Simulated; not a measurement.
**CsNaCaH4 (built on the sites of a database entry of Cs2CaH4): a soft mode frozen in**

Which phase does CsNaCaH4 (built on the sites of a database entry of Cs2CaH4) fall into along its unstable mode, and how much energy does it gain?

Main program and level: unnamed code; DFT PBE+D3(BJ), scalar-relativistic, plane waves, PAW.

### Step 1. Starting point

The structure is tetragonal, space group I4mm (No. 107). The conventional cell has a = 4.389 Å, b = 4.389 Å, c = 14.081 Å, α = 90.00°, β = 90.00°, γ = 90.00°. Na has 1 H at 2.69 Å nearest. Nearest to Cs lie 9 H at 2.70 to 3.23 Å. Nearest to Ca lie 6 H at 2.16 to 2.40 Å. H has 1 Ca at 2.40 Å and 1 Na at 2.69 Å and 4 Cs at 3.11 Å nearest. Nearest to H lie 1 Ca at 2.16 Å and 1 Cs at 2.70 Å. H has 2 Ca at 2.20 Å and 2 Na at 2.81 Å and 6 H at 2.96 to 3.10 Å and 2 Cs at 3.23 Å nearest. Farther neighbours are not listed.

### Step 2. The mode frozen in, largest atomic shift 0 Å

The mode followed lies at Γ with frequency 218.6i cm⁻¹ and is 2-fold degenerate, one of the unstable modes though not the softest. At small amplitude the distorted cell has space group no. 1 by a symmetry search on the positions. The undistorted cell that holds it gives the zero of energy on the same k mesh.

File input.yaml:

```yaml
crystal:
  lattice:
    - [-2.1944327844, 2.1944327844, 7.0405900667]
    - [2.1944327844, -2.1944327844, 7.0405900667]
    - [2.1944327844, 2.1944327844, -7.0405900667]
  atoms:
    - { symbol: Na, position: [0.6392962427, 0.6392962427, 0.0] }
    - { symbol: Cs, position: [0.3461629923, 0.3461629923, 0.0] }
    - { symbol: Ca, position: [0.0010335969, 0.0010335969, 0.0] }
    - { symbol: H, position: [0.830625601, 0.830625601, 0.0] }
    - { symbol: H, position: [0.154707853, 0.154707853, 0.0] }
    - { symbol: H, position: [0.014086857, 0.514086857, 0.5] }
    - { symbol: H, position: [0.514086857, 0.014086857, 0.5] }
kpoints:
  mp_grid: { grid: [8, 8, 8] }
hamiltonian:
  xc: pbe
  dispersion: d3bj
scf:
  occupations: { method: gaussian, width: 0.02 }
output:
  forces: true
  stress: true
  eigenvalues: true
```

Command:

```sh
dft run input.yaml --threads 8 --pin off --max-ram 14336MiB --backend cpu --events-out ev --progress --plain --runs-dir out
```

Numbers of over 12 decimals in the logs are rounded to 6 here.

What it wrote:

```text
[...]
k-point 0: bands = [... 12 lower, -0.8278, 1.2948, 1.3289, 2.2179, 7.0262, 7.1419, 7.8988, 7.8988, ... 2 higher]
  k-point 1: bands = [... 12 lower, -0.5718, 1.3595, 1.4938, 2.2894, 6.2974, 6.9632, 7.4352, 7.8190, ... 2 higher]
  k-point 2: bands = [... 12 lower, 0.0786, 1.4237, 1.7017, 2.4167, 5.5611, 6.7796, 6.7950, 7.2159, ... 2 higher]
  k-point 58: bands = [... 12 lower, -0.4073, 0.9997, 1.3220, 1.8080, 7.3418, 7.7383, 7.7383, 8.1504, ... 2 higher]
[key lines of the parts left out:]
SCF converged after 6 iterations
Free energy (F): -9040.006359 eV
Fermi energy:    3.818496 eV
P = ⅓ Tr σ = -0.0006 GPa (-0.006 kbar)
```

The job ended after 1.8 s (8 threads of Arm Neoverse V2, shared host; peak memory 0.53 GiB).

Numbers from this step:

```yaml
pressure: -6.06e-4 GPa
gap_on_the_k_mesh: 2.803 eV
volume_per_atom: 19.37 Å³
energy_from_the_undistorted_cell: 0 meV/atom
```

At this level the gap is 2.80 eV on the k-mesh of the self-consistent run, which can miss the band edges.

### Step 3. The mode frozen in, largest atomic shift 0.6 Å

The atoms are moved along the unstable eigenvector, the largest shift by 0.6 Å, with the cell fixed.

input.yaml, the sections that differ from step 2:

```yaml
crystal:
  lattice:
    - [-2.1944327844, 2.1944327844, 7.0405900667]
    - [2.1944327844, -2.1944327844, 7.0405900667]
    - [2.1944327844, 2.1944327844, -7.0405900667]
  atoms:
    - { symbol: Na, position: [0.6284172236, 0.6270816495, -0.0230936122] }
    - { symbol: Cs, position: [0.346203316, 0.3462082663, 8.55977e-05] }
    - { symbol: Ca, position: [0.0048208647, 0.0052858126, 0.0080394835] }
    - { symbol: H, position: [0.8383763929, 0.839327927, 0.0164531178] }
    - { symbol: H, position: [0.2456335765, 0.2567961679, 0.1930140383] }
    - { symbol: H, position: [0.0004758702, 0.5221230229, 0.4944251791] }
    - { symbol: H, position: [0.5212443285, -0.0011950968, 0.4918755176] }
# kpoints, hamiltonian, scf, output: as in step 2
```

What it wrote:

```text
[...]
Crystal: 7 atoms, lattice volume = 135.617 Å³
Basis set: ecut = 420 eV, 2703 PW (Γ), FFT grids on a1+a3, a2+a3, a3, exchange–correlation on 60×60×108 points (8 copies of the dense FFT grid, shifted against one another)
Bands: 23, of which v1, the nominal top of the filled ones, is band 16 counted from 1 (15 counted from 0)
Symmetry: 1 space group operations
[...]
k-point 0: bands = [... 12 lower, -0.8424, 1.3204, 1.3422, 2.2081, 6.9352, 7.1382, 7.8814, 7.9177, ... 2 higher]
  k-point 1: bands = [... 12 lower, -0.5873, 1.3722, 1.5203, 2.2693, 6.3108, 6.9577, 7.4037, 7.8441, ... 2 higher]
  k-point 2: bands = [... 12 lower, 0.0572, 1.4358, 1.7351, 2.3730, 5.6420, 6.7634, 6.7707, 7.2247, ... 2 higher]
  k-point 259: bands = [... 12 lower, -0.4279, 0.9772, 1.3349, 1.8834, 7.1906, 7.3524, 7.7211, 8.2198, ... 2 higher]
[key lines of the parts left out:]
SCF converged after 6 iterations
Free energy (F): -9040.030719 eV
Fermi energy:    3.840440 eV
P = ⅓ Tr σ = -0.1264 GPa (-1.264 kbar)
```

It took 7.3 s on 8 threads; peak memory 0.94 GiB.

This step gave:

* pressure: -0.1264 GPa
* gap on the k-mesh: 2.652 eV
* energy from the undistorted cell: -3.48 meV/atom

The energy, extrapolated to zero smearing, is -3.48 meV/atom against the undistorted cell.

The run ends at a pressure of -0.13 GPa, with forces up to 0.26 eV/Å.

### Step 4. Energy along the mode, all amplitudes (two of the runs are shown above)

An imaginary frequency means negative curvature, so the energy should fall and then rise again as anharmonic terms take over.

This step gave:

* depth at the lowest point sampled: 3.48 meV/atom
* largest atomic shift at that point: 0.6 Å

The energy from the parent by largest shift of an atom, one sign:

| largest shift of an atom, one sign (Å) | energy from the parent (meV/atom) |
| --- | --- |
| 0.000 | 0 |
| 0.040 | -0.029 |
| 0.080 | -0.115 |
| 0.140 | -0.347 |
| 0.220 | -0.827 |
| 0.320 | -1.63 |
| 0.450 | -2.76 |
| 0.600 | -3.48 |

Displacement at unit largest shift by atom:

| atom | x (Å) | y (Å) | z (Å) | size |
| --- | --- | --- | --- | --- |
| Na1 | -0.09 | -0.08 | 0.00 | 0.12 |
| Cs2 | 0.00 | 0.00 | 0.00 | 0.00 |
| Ca3 | 0.03 | 0.03 | 0.00 | 0.04 |
| H4 | 0.06 | 0.06 | 0.00 | 0.09 |
| H5 | 0.75 | 0.67 | 0.00 | 1.00 |
| H6 | 0.06 | -0.10 | 0.00 | 0.12 |
| H7 | -0.11 | 0.05 | 0.00 | 0.12 |

The lowest of the steps tried is the last one, at 0.6 Å, 3.48 meV/atom below the parent; the bottom of the well need not coincide with a step.

### Step 5. Relaxation from the frozen mode

Starting from the lowest point found, all atoms and the cell are let go, so that strain and other modes of the same symmetry can join in.

Edit input.yaml of step 3 so:

```diff
@@ -19,3 +19,3 @@
 scf:
-  occupations: { method: gaussian, width: 0.02 }
+  occupations: { method: fixed }
 output:
@@ -24 +24,6 @@
   eigenvalues: true
+relax:
+  adjacent_minimum: "off"
+  f_tol: 0.002
+  max_steps: 120
+  cell: { stress_tol: 0.03 }
```

What it wrote:

```text
[...]
Crystal: 7 atoms, lattice volume = 135.617 Å³
Basis set: ecut = 420 eV, 2703 PW (Γ), FFT grids on a1+a3, a2+a3, a3, exchange–correlation on 60×60×108 points (8 copies of the dense FFT grid, shifted against one another)
Bands: 23, of which v1, the nominal top of the filled ones, is band 16 counted from 1 (15 counted from 0)
Symmetry: 1 space group operations
[...]
k-points: 260 of 512 (time reversal used)
[...]
SCF iter   1: F=—  HF=-9040.030535 eV  |F-HF|=—  |Δ(HF+E_count)|=         —  Δρ=1.29e-3  dr2=3.57e-3  ethr=1.77e-3  ⟨swp⟩=4.4  Hψ=27355  notcnv=0  defer=1231
[...]
SCF iter   6: F=-9040.030719 eV  HF=-9040.030719 eV  |F-HF|=2.95e-8  |Δ(HF+E_count)|=   4.67e-7  Δρ=3.90e-6  dr2=2.40e-8  ethr=3.13e-10  ⟨swp⟩=13.1  Hψ=40387  notcnv=0
SCF 1 converged in 6 iterations: F = -9040.030719 eV  dr2 = 2.40e-8
[...]
relax step   1: F+E_penalty+E_count = -9040.03071857 eV  Δ(F+E_penalty+E_count) = +0.000e0 eV  max|allowed force component| = 1.570e-1 eV/Å  Δτ_max = 0.0000 Å  P = -0.126 GPa  Ω = 135.617 Å³  (6 SCF iters, dr2 threshold 1.00e-7 eV, accepted)
Crystal: 7 atoms, lattice volume = 135.348 Å³
Basis set: ecut = 420 eV, 2685 PW (Γ), FFT grids on a1+a3, a2+a3, a3, exchange–correlation on 60×60×108 points (8 copies of the dense FFT grid, shifted against one another)
[...]
iter 1 solved again at ethr=1.28e-4 eV; its pass at ethr=3.10e-3 eV (dr2=4.11e-2 eV) is discarded
[...]
SCF iter   6: F=-9040.007922 eV  HF=-9040.007922 eV  |F-HF|=7.73e-8  |Δ(HF+E_count)|=   1.72e-6  Δρ=5.73e-6  dr2=5.46e-8  ethr=2.19e-9  ⟨swp⟩=10.6  Hψ=37136  notcnv=0
SCF 2 converged in 6 iterations: F = -9040.007922 eV  dr2 = 5.46e-8
relax step   2: F+E_penalty+E_count = -9040.00792188 eV  Δ(F+E_penalty+E_count) = +2.280e-2 eV  max|allowed force component| = 3.634e-1 eV/Å  Δτ_max = 0.1652 Å  P = +0.326 GPa  Ω = 135.348 Å³  energy of the carried Pulay correction = +9.162e-5 eV  (6 SCF iters, dr2 threshold 7.00e-7 eV, rejected (line search))
Crystal: 7 atoms, lattice volume = 135.760 Å³
Basis set: ecut = 420 eV, 2693 PW (Γ), FFT grids on a1+a3, a2+a3, a3, exchange–correlation on 60×60×108 points (8 copies of the dense FFT grid, shifted against one another)
[...]
SCF iter   9: F=-9040.061567 eV  HF=-9040.061567 eV  |F-HF|=3.64e-12  |Δ(HF+E_count)|=  2.49e-10  Δρ=9.27e-8  dr2=1.16e-11  ethr=1.00e-12  ⟨swp⟩=12.6  Hψ=42480  notcnv=0
SCF 3 converged in 9 iterations: F = -9040.061567 eV  dr2 = 1.16e-11
relax step   3: F+E_penalty+E_count = -9040.06156735 eV  Δ(F+E_penalty+E_count) = -3.085e-2 eV  max|allowed force component| = 7.591e-2 eV/Å  Δτ_max = 0.0806 Å  P = +0.010 GPa  Ω = 135.760 Å³  energy of the carried Pulay correction = -4.879e-5 eV  (9 SCF iters, accepted)
[... from here on, the SCF cycles and remarks between the steps are left out ...]
relax step   4: F+E_penalty+E_count = -9040.08325652 eV  Δ(F+E_penalty+E_count) = -2.169e-2 eV  max|allowed force component| = 7.449e-2 eV/Å  Δτ_max = 0.1000 Å  P = +0.055 GPa  Ω = 135.961 Å³  energy of the carried Pulay correction = -1.170e-4 eV  (5 SCF iters, dr2 threshold 3.93e-7 eV, accepted)
relax step   5: F+E_penalty+E_count = -9040.09634314 eV  Δ(F+E_penalty+E_count) = -1.309e-2 eV  max|allowed force component| = 8.496e-2 eV/Å  Δτ_max = 0.0613 Å  P = +0.084 GPa  Ω = 136.352 Å³  energy of the carried Pulay correction = -2.495e-4 eV  (5 SCF iters, dr2 threshold 3.47e-7 eV, accepted)
relax step   6: F+E_penalty+E_count = -9040.14810313 eV  Δ(F+E_penalty+E_count) = -5.176e-2 eV  max|allowed force component| = 1.315e-1 eV/Å  Δτ_max = 0.1951 Å  P = +0.044 GPa  Ω = 137.685 Å³  energy of the carried Pulay correction = -6.989e-4 eV  (6 SCF iters, dr2 threshold 4.51e-7 eV, accepted)
relax step   7: F+E_penalty+E_count = -9040.18939644 eV  Δ(F+E_penalty+E_count) = -4.129e-2 eV  max|allowed force component| = 8.563e-2 eV/Å  Δτ_max = 0.1902 Å  P = -0.068 GPa  Ω = 138.536 Å³  energy of the carried Pulay correction = -9.832e-4 eV  (6 SCF iters, dr2 threshold 7.00e-7 eV, accepted)
relax step   8: F+E_penalty+E_count = -9040.23747907 eV  Δ(F+E_penalty+E_count) = -4.808e-2 eV  max|allowed force component| = 4.290e-2 eV/Å  Δτ_max = 0.2000 Å  P = -0.120 GPa  Ω = 139.669 Å³  energy of the carried Pulay correction = -1.359e-3 eV  (6 SCF iters, dr2 threshold 4.74e-7 eV, accepted)
relax step   9: F+E_penalty+E_count = -9040.24291035 eV  Δ(F+E_penalty+E_count) = -5.431e-3 eV  max|allowed force component| = 8.305e-2 eV/Å  Δτ_max = 0.2000 Å  P = +0.048 GPa  Ω = 137.016 Å³  energy of the carried Pulay correction = -4.738e-4 eV  (7 SCF iters, dr2 threshold 1.84e-7 eV, accepted)
relax step  10: F+E_penalty+E_count = -9040.22057697 eV  Δ(F+E_penalty+E_count) = +2.233e-2 eV  max|allowed force component| = 2.118e-1 eV/Å  Δτ_max = 0.1284 Å  P = -0.012 GPa  Ω = 136.665 Å³  energy of the carried Pulay correction = -3.553e-4 eV  (6 SCF iters, dr2 threshold 4.31e-7 eV, rejected (line search))
relax step  11: F+E_penalty+E_count = -9040.24834434 eV  Δ(F+E_penalty+E_count) = -5.434e-3 eV  max|allowed force component| = 1.312e-2 eV/Å  Δτ_max = 0.0613 Å  P = -0.004 GPa  Ω = 137.545 Å³  energy of the carried Pulay correction = -6.517e-4 eV  (9 SCF iters, accepted)
relax step  12: F+E_penalty+E_count = -9040.24844692 eV  Δ(F+E_penalty+E_count) = -1.026e-4 eV  max|allowed force component| = 1.179e-2 eV/Å  Δτ_max = 0.0094 Å  P = -0.001 GPa  Ω = 137.626 Å³  energy of the carried Pulay correction = -6.790e-4 eV  (6 SCF iters, dr2 threshold 1.08e-8 eV, accepted)
relax step  13: F+E_penalty+E_count = -9040.24850087 eV  Δ(F+E_penalty+E_count) = -5.395e-5 eV  max|allowed force component| = 5.338e-3 eV/Å  Δτ_max = 0.0094 Å  P = -0.018 GPa  Ω = 137.819 Å³  energy of the carried Pulay correction = -7.438e-4 eV  (6 SCF iters, dr2 threshold 8.68e-9 eV, accepted)
relax step  14: F+E_penalty+E_count = -9040.24854076 eV  Δ(F+E_penalty+E_count) = -3.989e-5 eV  max|allowed force component| = 2.203e-3 eV/Å  Δτ_max = 0.0041 Å  P = -0.003 GPa  Ω = 137.801 Å³  energy of the carried Pulay correction = -7.377e-4 eV  (5 SCF iters, dr2 threshold 4.19e-9 eV, accepted)
relax step  15: F+E_penalty+E_count = -9040.24854938 eV  Δ(F+E_penalty+E_count) = -8.612e-6 eV  max|allowed force component| = 3.197e-4 eV/Å  Δτ_max = 0.0020 Å  P = -0.001 GPa  Ω = 137.790 Å³  energy of the carried Pulay correction = -7.341e-4 eV  (5 SCF iters, dr2 threshold 3.03e-10 eV, accepted)
relax step  16: F+E_penalty+E_count = -9040.25290578 eV  Δ(F+E_penalty+E_count) = -4.356e-3 eV  max|allowed force component| = 3.743e-4 eV/Å  Δτ_max = 0.0000 Å  P = +0.024 GPa  Ω = 137.790 Å³  stress off target by 6.82e-2 GPa  SCF on the basis re-selected at this cell (its energy is not comparable with the rows above)  (7 SCF iters)
relax step  17: F+E_penalty+E_count = -9040.25303169 eV  Δ(F+E_penalty+E_count) = -1.259e-4 eV  max|allowed force component| = 2.908e-3 eV/Å  Δτ_max = 0.0145 Å  P = +0.010 GPa  Ω = 138.069 Å³  energy of the carried Pulay correction = -9.484e-5 eV  (6 SCF iters, dr2 threshold 1.16e-8 eV, accepted)
relax step  18: F+E_penalty+E_count = -9040.25287643 eV  Δ(F+E_penalty+E_count) = +1.553e-4 eV  max|allowed force component| = 1.150e-2 eV/Å  Δτ_max = 0.0184 Å  P = -0.004 GPa  Ω = 138.389 Å³  energy of the carried Pulay correction = -2.034e-4 eV  (7 SCF iters, dr2 threshold 5.28e-10 eV, rejected (line search))
relax step  19: F+E_penalty+E_count = -9040.25302921 eV  Δ(F+E_penalty+E_count) = +2.477e-6 eV  max|allowed force component| = 9.842e-4 eV/Å  Δτ_max = 0.0092 Å  P = +0.003 GPa  Ω = 138.253 Å³  energy of the carried Pulay correction = -1.574e-4 eV  (8 SCF iters, accepted)
relax step  20: F+E_penalty+E_count = -9040.25290709 eV  Δ(F+E_penalty+E_count) = +1.221e-4 eV  max|allowed force component| = 1.063e-2 eV/Å  Δτ_max = 0.0106 Å  P = -0.004 GPa  Ω = 138.480 Å³  energy of the carried Pulay correction = -2.352e-4 eV  (8 SCF iters, rejected (line search))
relax step  21: F+E_penalty+E_count = -9040.25301088 eV  Δ(F+E_penalty+E_count) = +1.834e-5 eV  max|allowed force component| = 3.177e-3 eV/Å  Δτ_max = 0.0053 Å  P = -0.001 GPa  Ω = 138.356 Å³  energy of the carried Pulay correction = -1.925e-4 eV  (8 SCF iters, accepted)
relax step  22: F+E_penalty+E_count = -9040.25296424 eV  Δ(F+E_penalty+E_count) = +4.663e-5 eV  max|allowed force component| = 9.622e-3 eV/Å  Δτ_max = 0.0100 Å  P = +0.002 GPa  Ω = 138.465 Å³  energy of the carried Pulay correction = -2.304e-4 eV  (7 SCF iters, dr2 threshold 6.31e-10 eV, rejected (line search))
relax step  23: F+E_penalty+E_count = -9040.25299549 eV  Δ(F+E_penalty+E_count) = +1.538e-5 eV  max|allowed force component| = 2.116e-3 eV/Å  Δτ_max = 0.0050 Å  P = +0.001 GPa  Ω = 138.417 Å³  energy of the carried Pulay correction = -2.138e-4 eV  (7 SCF iters, accepted)
relax step  24: F+E_penalty+E_count = -9040.25298097 eV  Δ(F+E_penalty+E_count) = +1.452e-5 eV  max|allowed force component| = 4.150e-3 eV/Å  Δτ_max = 0.0032 Å  P = +0.000 GPa  Ω = 138.438 Å³  energy of the carried Pulay correction = -2.211e-4 eV  (6 SCF iters, dr2 threshold 2.80e-10 eV, rejected (line search))
relax step  25: F+E_penalty+E_count = -9040.25299905 eV  Δ(F+E_penalty+E_count) = -3.555e-6 eV  max|allowed force component| = 5.660e-5 eV/Å  Δτ_max = 0.0007 Å  P = +0.000 GPa  Ω = 138.417 Å³  energy of the carried Pulay correction = -2.137e-4 eV  (7 SCF iters, accepted)
[...]
SCF iter   6: F=-9040.253227 eV  HF=-9040.253227 eV  |F-HF|=2.18e-11  |Δ(HF+E_count)|=  2.26e-10  Δρ=6.68e-8  dr2=1.18e-11  ethr=1.00e-12  ⟨swp⟩=14.4  Hψ=45460  notcnv=0
SCF 26 converged in 6 iterations: F = -9040.253227 eV  dr2 = 1.18e-11
relax step  26: F+E_penalty+E_count = -9040.25322695 eV  Δ(F+E_penalty+E_count) = -2.279e-4 eV  max|allowed force component| = 5.464e-5 eV/Å  Δτ_max = 0.0000 Å  P = -0.000 GPa  Ω = 138.417 Å³  stress off target by 2.74e-3 GPa  SCF on the basis re-selected at this cell (its energy is not comparable with the rows above)  (6 SCF iters)
[...]
SCF converged after 6 iterations
Free energy (F): -9040.253227 eV
[...]
Internal energy: -9040.253227 eV  (E = F + TS)
E sigma→0 (E₀):  -9040.253227 eV
Fermi energy:    2.134962 eV
[...]
--- Forces (eV/Å), atoms counted from 1 ---
  atom   1  Na    -0.00002223     0.00003983     0.00002638
  atom   2  Cs     0.00002737    -0.00000787    -0.00005439
  atom   3  Ca    -0.00001199    -0.00003316     0.00001618
  atom   4  H     -0.00002018    -0.00000642     0.00003973
  atom   5  H      0.00000963     0.00003522     0.00001995
  atom   6  H     -0.00001359     0.00000240    -0.00004274
  atom   7  H      0.00003143    -0.00003018    -0.00000336
  max |Σ_I F_I| component: 1.74e-6 eV/Å
--- Stress (GPa, compression-positive) ---
       -0.000785       0.000019      -0.002484
        0.000019      -0.000109       0.000007
       -0.002484       0.000007       0.000410
  P = ⅓ Tr σ = -0.0002 GPa (-0.002 kbar)
--- Band table (eV; the first three rows and the last of 260) ---
  k-point 0: bands = [... 12 lower, -0.7733, 1.1242, 1.5018, 1.8478, 6.4989, 7.5097, 7.5301, 7.6701, ... 3 higher]
  k-point 1: bands = [... 12 lower, -0.5136, 1.2265, 1.5632, 1.8742, 6.1131, 7.0233, 7.1900, 7.6895, ... 3 higher]
  k-point 2: bands = [... 12 lower, 0.1037, 1.3425, 1.6851, 1.8672, 5.6020, 6.5376, 6.7236, 7.3570, ... 3 higher]
  k-point 259: bands = [... 12 lower, -0.2117, 0.4839, 1.4400, 1.8033, 6.6438, 7.3607, 7.6254, 8.1442, ... 3 higher]
--- Relaxed structure (24 steps of the walk, 18 accepted, 2 SCFs on fresh bases) ---
  F+E_penalty+E_count = -9040.25322695 eV   max|allowed force component| = 5.464e-5 eV/Å   (the final SCF, on the basis selected at the relaxed cell)
  cell:  # Å, volume = 138.4172 Å³
    - [-2.931921, 2.271717, 7.171432]
    - [1.498847, -2.271705, 6.724763]
    - [2.931925, 2.271709, -7.171428]
  atoms:
    - { symbol: Na, position: [0.682492, 0.512160, -0.146011] }
    - { symbol: Cs, position: [0.347421, 0.269913, -0.053170] }
    - { symbol: Ca, position: [0.011907, 0.038338, 0.050771] }
    - { symbol: H, position: [0.844528, 0.779075, -0.041117] }
    - { symbol: H, position: [0.174538, 0.411077, 0.260862] }
    - { symbol: H, position: [-0.00404167, 0.514236, 0.542621] }
    - { symbol: H, position: [0.528328, 0.070830, 0.566843] }
```

Wall time 4 min (8 threads); peak memory 1.1 GiB; 32 min of CPU time.

(Part 1 of 2 ends here.)

[Logs are printed without paths, hosts, clocks, repeated set-up lines and the standing remarks that a program may print on its own settings, such as how far it seeks lower states.]

[Hosts, paths, dates, database ids (printed as entryN), source tags and the programs' standing remarks are cut or masked in the printed files.]
